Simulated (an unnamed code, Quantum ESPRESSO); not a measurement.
## InAs (111), zinc blende: a film clamped to its substrate

A thin film takes the in-plane lattice of its substrate and is free along the normal. How do the free axis and the stress follow the misfit? The strained cell has c along the film normal; unstrained it is a = 4.3050 Å, b = 4.3050 Å, c = 10.5450 Å, α = 90.00°, β = 90.00°, γ = 120.00°, with 6 atoms.

Calculated with Quantum ESPRESSO 7.5, PBEsol, GBRV 1.5 ultrasoft potentials, cutoff 680 eV, Fermi–Dirac smearing 0.02 eV, k-mesh 8×8×3, no spin polarisation, no spin-orbit coupling.

Relaxed positions at 0 %:

```
atom       x       y       z
  In  0.0000  0.0000  0.0000
  In  0.3333  0.6667  0.3333
  In  0.6667  0.3333  0.6667
  As  0.0000  0.0000  0.7500
  As  0.3333  0.6667  0.0833
  As  0.6667  0.3333  0.4167
```

| ε∥ (%) | a (Å) | c (Å) | ε⊥ (%) | σ (GPa, tension positive) |
| --- | --- | --- | --- | --- |
| −3 | 4.1758 | 10.7511 | 1.954 | −3.79 |
| −2 | 4.2189 | 10.6806 | 1.285 | −2.46 |
| 0 | 4.3050 | 10.5450 | 0.000 | −0.01 |
| 1 | 4.3480 | 10.4757 | −0.658 | 1.08 |
| 2 | 4.3911 | 10.4136 | −1.246 | 2.13 |
| 3 | 4.4341 | 10.3521 | −1.830 | 3.10 |

**Question.** Fit both responses and give the free strain and the stress at −1 %, a row left out above.

Least squares with y = y0 + y1 ε + y2 ε² (ε in %) gives ε⊥ = −0.016 + (−0.6320) ε + (0.0086) ε² and σ = −0.02 + (1.148) ε + (−0.036) ε² GPa. The linear terms put the ratio of free to applied strain at −0.632 and the biaxial modulus at 115 GPa.

At −1 % the free strain comes out as 0.625 %. The run itself gives 0.636 %, so the estimate misses by 0.011 %; the fitted rows themselves lie up to 0.019 % off the law.

The stress comes out as −1.20 GPa. The run itself gives −1.20 GPa, so the estimate misses by 0.00 GPa, a rounding's worth.

The negative ε² term means that the crystal stiffens in compression and softens in tension.

The same fit over all rows at other levels or in other programs gives the strain ratio = −0.631 with PBEsol (Quantum ESPRESSO, PseudoDojo) and −0.630 with PBEsol (unnamed code).

Measured cost of this study's runs, whether or not they are used above (PBEsol, InAs), on shared hosts:

| program | run | atoms | k-mesh | cutoff | hardware | runs | wall time |
| --- | --- | --- | --- | --- | --- | --- | --- |
| unnamed code | cell relaxation | 2 | 8×8×8 | 600 eV | 8 threads of Arm Neoverse N1 | 1 | 5.2 s |
| unnamed code | cell relaxation | 6 | 8×8×3 | 600 eV | 8 threads of Arm Neoverse N1 | 4 | 17 to 28 s each |
| unnamed code | cell relaxation and bands | 6 | 8×8×3 | 600 eV | 8 threads of Arm Neoverse N1 | 3 | 40 to 74 s each |

[Logs are printed without paths, hosts, clocks, repeated set-up lines and the standing remarks that a program may print on its own settings, such as how far it seeks lower states.]
